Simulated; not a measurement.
# Simulated STM of 1T-BiSI, 2 layers, AB, part 4 of 4

Aim: Tersoff-Hamann images and vacuum spectra of 1T-BiSI, 2 layers, AB.

Plane-wave DFT, PBE-D4, built-in PAW (the session's first sound run).

So far. Step 5 (Another functional: hamiltonian.xc = "lda"): The gap is 1.58 eV. Step 6 (Another functional: hamiltonian.xc = "hse06"): The gap is 2.35 eV, with the valence edge 6.99 eV and the conduction edge 4.64 eV under the upper vacuum level.

**7. Varying the input**

This step: plane-wave DFT, PBE-D4, built-in PAW; Tersoff-Hamann images.

A run with a changed input: it repeats the earlier run that gave the images with kpoints.mp_grid.grid from [18, 18, 1] to [4, 4, 1]; its output block differs too.

The input, input.yaml:

```yaml
crystal:
  lattice:
    - [4.1262800455, 0.0, 0.0]
    - [-2.0631400228, 3.5734633425, 0.0]
    - [0.0, 0.0, 27.1458683355]
  atoms:
    - { symbol: I, position: [0.6666666667, 0.3333333333, 0.3131231573] }
    - { symbol: Bi, position: [0.0, 0.0, 0.3936512531] }
    - { symbol: S, position: [0.3333333333, 0.6666666667, 0.443565233] }
    - { symbol: I, position: [0.0, 0.0, 0.5564320303] }
    - { symbol: Bi, position: [0.3333333333, 0.6666666667, 0.6368765608] }
    - { symbol: S, position: [0.6666666667, 0.3333333333, 0.6868768427] }
kpoints:
  mp_grid: { grid: [4, 4, 1] }
hamiltonian:
  xc: pbe
  dispersion: d4
scf:
  occupations: { method: fermi_dirac, width: 0.05 }
  convergence: { dr2_threshold: 1.0e-09 }
  n_extra_bands: 13
efield:
  axis: 3
  dipole_correction: true
  ramp_position: 0.97
  ramp_width: 0.06
output:
  band_densities: [{ e_range: [-1.5, 0] }, { e_range: [0, 1.5] }]
  write_potential: true
  write_density: true
  volumetric_format: npy
```

Run with:

```
$ dft run input.yaml --threads 4 --pin off --max-ram 6144MiB --backend cpu --events-out ev --progress --plain --runs-dir out
```

Numbers of over 12 decimals in the logs are rounded to 6 here.

What it wrote:

```text
[...]
Crystal: 6 atoms, lattice volume = 400.269 Å³
Basis set: ecut = 420 eV, 7759 PW (Γ)
Bands: 51, of which v1, the nominal top of the filled ones, is band 38 counted from 1 (37 counted from 0)
Symmetry: 6 space group operations
[...]
k-points: 4 of 16 (time reversal used)
[...]
SCF iter   1: F=—  HF=-41627.379511 eV  |F-HF|=—  |Δ(HF+E_count)|=         —  Δρ=1.02e-3  dr2=3.52e-2  ethr=1.77e-3  p=-0.011 e·Å  D=-4.86e-3 V/Å  ΔV_dip=0.13 eV  dr2_dipole=1.95e-2  V_vac-E_F(+/−)=5.26/5.12 eV  ⟨swp⟩=13.0  Hψ=1142  notcnv=0  defer=2
[...]
SCF iter  11: F=-41627.376866 eV  HF=-41627.376866 eV  |F-HF|=4.00e-10  |Δ(HF+E_count)|=   2.47e-9  Δρ=2.25e-7  dr2=7.52e-10  ethr=1.32e-12  p=-0.061 e·Å  D=-2.76e-2 V/Å  ΔV_dip=0.75 eV  dr2_dipole=9.93e-11  V_vac-E_F(+/−)=5.66/4.91 eV  ⟨swp⟩=14.5  Hψ=1031  notcnv=0
SCF 1 converged in 11 iterations: F = -41627.376866 eV  dr2 = 7.52e-10
[...]
SCF converged after 11 iterations
Free energy (F): -41627.376866 eV
[...]
Internal energy: -41627.376866 eV  (E = F + TS)
E sigma→0 (E₀):  -41627.376866 eV
Fermi energy:    0.793013 eV
Dipole field:    D = -0.027602 V/Å  (p = -0.061055 e·Å, saw-weighted, corrected)
Work function:   Φ+ = 5.6607 eV   Φ− = 4.9114 eV
[...]
--- Band table (eV) ---
  k-point 0: bands = [... 34 lower, -0.5627, -0.3890, -0.2861, -0.2861, 1.6477, 2.0976, 2.5355, 2.5355, ... 9 higher]
  k-point 1: bands = [... 34 lower, -0.7900, -0.5644, -0.4834, -0.2247, 2.0243, 2.4598, 3.2016, 3.3472, ... 9 higher]
  k-point 2: bands = [... 34 lower, -1.0224, -0.9597, -0.7137, -0.6978, 2.1498, 2.4963, 3.5227, 3.6362, ... 9 higher]
  k-point 3: bands = [... 34 lower, -1.2812, -0.9805, -0.5778, -0.1658, 2.9132, 3.1547, 3.4330, 3.5187, ... 9 higher]
--- Band densities, each state counted as filled ---
  window                                       electrons  max residual (eV)  cut levels
  e_range: [-1.5, 0]                            4.875000             2.6e-6           0
  e_range: [0, 1.5]                             1.375000             4.7e-4           0
```

Elapsed: 2.7 s, on 4 threads of Arm Neoverse V2, shared host; peak memory 0.76 GiB; 7.9 s of CPU time.

```tsv
quantity	this run	earlier run	difference
dipole along the normal (e·Å)	-0.06106	-0.06136	3.1e-4
decay constant at -1.5 V (Å⁻¹)	1.398	1.404	-0.0060
corrugation at -1.5 V, setpoint from 3.5 Å (Å)	0.4064	0.4924	-0.086
decay constant at +1.5 V (Å⁻¹)	1.149	1.090	0.059
corrugation at +1.5 V, setpoint from 3.5 Å (Å)	0.2687	0.1185	0.15
```

What moves beyond 0.01 in its unit (for the dipole 0.5 % and 5e-5 e·Å, for corrugations under 0.1 Å a tenth of their size): corrugation at +1.5 V, setpoint from 3.5 Å (+0.15 Å), corrugation at -1.5 V, setpoint from 3.5 Å (-0.086 Å) and decay constant at +1.5 V (+0.0593 Å⁻¹).

The change shows in the results, which are not taken further.

**8. The same run with other settings: efield.ramp_width = 0.15 and efield.amplitude = -0.3**

Another changed input: it repeats the earlier run that gave the images with efield.ramp_width from 0.06 to 0.15 and efield.amplitude to -0.3; its output block differs too.

Edit input.yaml of step 7 so:

```diff
@@ -13,3 +13,3 @@
 kpoints:
-  mp_grid: { grid: [4, 4, 1] }
+  mp_grid: { grid: [18, 18, 1] }
 hamiltonian:
@@ -25,3 +25,4 @@
   ramp_position: 0.97
-  ramp_width: 0.06
+  ramp_width: 0.15
+  amplitude: -0.3
 output:
```

What it wrote:

```text
[...]
Crystal: 6 atoms, lattice volume = 400.269 Å³
Basis set: ecut = 420 eV, 7759 PW (Γ)
Bands: 51, of which v1, the nominal top of the filled ones, is band 38 counted from 1 (37 counted from 0)
Symmetry: 6 space group operations
[...]
k-points: 37 of 324 (time reversal used)
[...]
SCF iter   1: F=—  HF=-41628.776074 eV  |F-HF|=—  |Δ(HF+E_count)|=         —  Δρ=2.28e-2  dr2=5.57e0  ethr=3.10e-3  p=-0.299 e·Å  D=-1.35e-1 V/Å  ΔV_dip=3.67 eV  dr2_dipole=1.11e-1  V_vac-E_F(+/−)=3.13/6.20 eV  ⟨swp⟩=10.7  Hψ=10305  notcnv=0  defer=13
[...]
SCF iter  14: F=-41627.464932 eV  HF=-41627.464932 eV  |F-HF|=1.25e-9  |Δ(HF+E_count)|=  4.07e-10  Δρ=1.91e-7  dr2=9.77e-10  ethr=1.32e-12  p=-0.331 e·Å  D=-1.50e-1 V/Å  ΔV_dip=4.06 eV  dr2_dipole=4.90e-10  V_vac-E_F(+/−)=3.34/6.01 eV  ⟨swp⟩=14.9  Hψ=8590  notcnv=0
SCF 1 converged in 14 iterations: F = -41627.464932 eV  dr2 = 9.77e-10
[...]
SCF converged after 14 iterations
Free energy (F): -41627.464932 eV
[...]
Internal energy: -41627.464932 eV  (E = F + TS)
E sigma→0 (E₀):  -41627.464932 eV
Fermi energy:    1.117044 eV
Dipole field:    D = -0.149704 V/Å  (p = -0.331149 e·Å, saw-weighted, corrected)
Work function:   not extracted (applied field tilts the vacuum); planar V_es + V_field profile in the machine report
[...]
--- Band table (eV; the first three rows and the last of 37) ---
  k-point 0: bands = [... 34 lower, -0.2538, -0.1916, -0.1916, -0.1703, 2.0001, 2.1560, 2.8755, 2.8755, ... 9 higher]
  k-point 1: bands = [... 34 lower, -0.3356, -0.2669, -0.2001, -0.0387, 2.0865, 2.2234, 2.8602, 2.9282, ... 9 higher]
  k-point 2: bands = [... 34 lower, -0.3075, -0.2273, -0.1822, 0.0647, 2.1914, 2.3102, 2.9609, 3.0670, ... 9 higher]
  k-point 36: bands = [... 34 lower, -1.2752, -1.0596, -0.2855, -0.2578, 3.3865, 3.5383, 3.6428, 3.8798, ... 9 higher]
--- Band densities, each state counted as filled ---
  window                                       electrons  max residual (eV)  cut levels
  e_range: [-1.5, 0]                            3.240741             4.2e-6           0
  e_range: [0, 1.5]                             1.419753             1.4e-4           0
```

Run time: 23 s. Hardware: 4 threads; peak memory 1.3 GiB.

This step gave:

```
gap on the k-mesh        : 1.923 eV
dipole along the normal  : -0.3311 e·Å
decay constant at -1.5 V : 1.270 Å⁻¹
decay constant at +1.5 V : 0.9471 Å⁻¹
```

Tip height over the top atom over a1 and a2. Constant current at the density 1.264e-05 e/Å^3, sample bias -1.5 V.

Ten even steps from '0' (3.26 Å) to '9' (3.72 Å), each cell a mean:
```
001112233444455554443332211100
111112223333344433332222111111
111112222222222222222221111111
222222111111111111122222222222
332222111110011111122233333333
433221110000000112223344444444
443322100000001122344455555555
544322100000011233455666666665
554322100000122345566777777766
554322100011234456677888887776
654322111112345567788888888776
654321111223456678899999988876
544321112234567788999999998876
543222122345667889999999988776
443222223456678899999999988765
432222233456778899999999887665
322112234566788999999998876654
221112334566788899998887765543
211112334566778888888777654432
111112334566777777777665543321
000112334556667777666554432211
000112334455566666555443321110
```
Columns: a1 from 0 to 0.967; rows upwards: a2 from 0 to 0.967.

Tip height over the top atom over a1 and a2. Constant current at the density 2.797e-05 e/Å^3, sample bias +1.5 V.

Values in Å, 12 rows by 16 columns, each cell a mean:
```
3.40 3.42 3.43 3.46 3.48 3.50 3.51 3.52 3.51 3.51 3.49 3.47 3.45 3.43 3.41 3.40
3.43 3.44 3.45 3.47 3.49 3.50 3.50 3.51 3.50 3.49 3.48 3.46 3.44 3.43 3.42 3.42
3.46 3.47 3.48 3.49 3.49 3.50 3.50 3.50 3.49 3.49 3.48 3.47 3.46 3.45 3.45 3.45
3.49 3.49 3.49 3.50 3.50 3.50 3.50 3.50 3.50 3.49 3.49 3.49 3.49 3.49 3.49 3.49
3.51 3.51 3.50 3.50 3.50 3.50 3.50 3.50 3.51 3.51 3.52 3.52 3.52 3.52 3.52 3.52
3.52 3.51 3.50 3.50 3.50 3.50 3.51 3.51 3.53 3.54 3.55 3.55 3.55 3.55 3.54 3.54
3.52 3.50 3.49 3.49 3.49 3.50 3.51 3.53 3.54 3.56 3.57 3.57 3.57 3.57 3.55 3.54
3.50 3.49 3.48 3.47 3.48 3.50 3.52 3.54 3.56 3.57 3.58 3.58 3.58 3.56 3.54 3.52
3.47 3.46 3.45 3.46 3.47 3.50 3.52 3.55 3.57 3.58 3.58 3.58 3.56 3.54 3.52 3.49
3.44 3.43 3.43 3.45 3.47 3.50 3.52 3.55 3.56 3.57 3.57 3.56 3.54 3.51 3.49 3.46
3.41 3.41 3.42 3.44 3.47 3.50 3.52 3.54 3.55 3.55 3.54 3.53 3.50 3.48 3.45 3.43
3.40 3.41 3.42 3.45 3.47 3.50 3.52 3.53 3.53 3.53 3.52 3.50 3.47 3.44 3.42 3.40
```
Columns: a1 from 0 to 0.967; rows upwards: a2 from 0 to 0.967.

```tsv
quantity	this run	earlier run	difference
dipole along the normal (e·Å)	-0.3311	-0.06136	-0.27
decay constant at -1.5 V (Å⁻¹)	1.270	1.404	-0.13
corrugation at -1.5 V, setpoint from 3.5 Å (Å)	0.4649	0.4924	-0.027
decay constant at +1.5 V (Å⁻¹)	0.9471	1.090	-0.14
corrugation at +1.5 V, setpoint from 3.5 Å (Å)	0.1892	0.1185	0.071
```

The applied field differs between the two, so the dipoles differ in any case.

Besides the dipole, what moves beyond 0.01 in its unit (for the dipole 0.5 % and 5e-5 e·Å, for corrugations under 0.1 Å a tenth of their size): decay constant at +1.5 V (-0.143 Å⁻¹), decay constant at -1.5 V (-0.134 Å⁻¹), corrugation at +1.5 V, setpoint from 3.5 Å (+0.0707 Å) and corrugation at -1.5 V, setpoint from 3.5 Å (-0.0274 Å).

**9. Results**

```json
{"filled states, sample bias -1 V, setpoint the mean density at 3.5 Å": "corrugation 0.52 Å, highest over S", "filled states, sample bias -1.5 V, setpoint the mean density at 3.5 Å": "corrugation 0.49 Å, highest over S", "filled states, sample bias -2.5 V, setpoint the mean density at 3.5 Å": "corrugation 0.44 Å, highest over S", "empty states, sample bias +1 V, setpoint the mean density at 3.5 Å": "corrugation 0.16 Å, highest over Bi", "empty states, sample bias +1.5 V, setpoint the mean density at 3.5 Å": "corrugation 0.12 Å, highest over S", "empty states, sample bias +2.5 V, setpoint the mean density at 3.5 Å": "corrugation 0.28 Å, highest over S"}
```

In words: The bright spots lie over S in the filled states and over Bi or, by bias and height, over S in the empty states, with corrugations from 0.12 to 0.52 Å. Between 3 and 5 Å the density falls as exp(−2κz) with κ from 1.09 to 1.46 Å⁻¹, so the current drops by a factor of 8.8 to 18 per ångström. Biases count from the Fermi level of the run, which lies in the gap, so windows that don't reach a band edge give no image. The Tersoff-Hamann model takes an s-wave tip and leaves out forces between tip and sample. Spin-orbit coupling is left out, which matters for the bands of elements this heavy.

[Logs are printed without paths, hosts, clocks, repeated set-up lines and the standing remarks that a program may print on its own settings, such as how far it seeks lower states.]

[Hosts, paths, dates, database ids (printed as entryN), source tags and the programs' standing remarks are cut or masked in the printed files.]
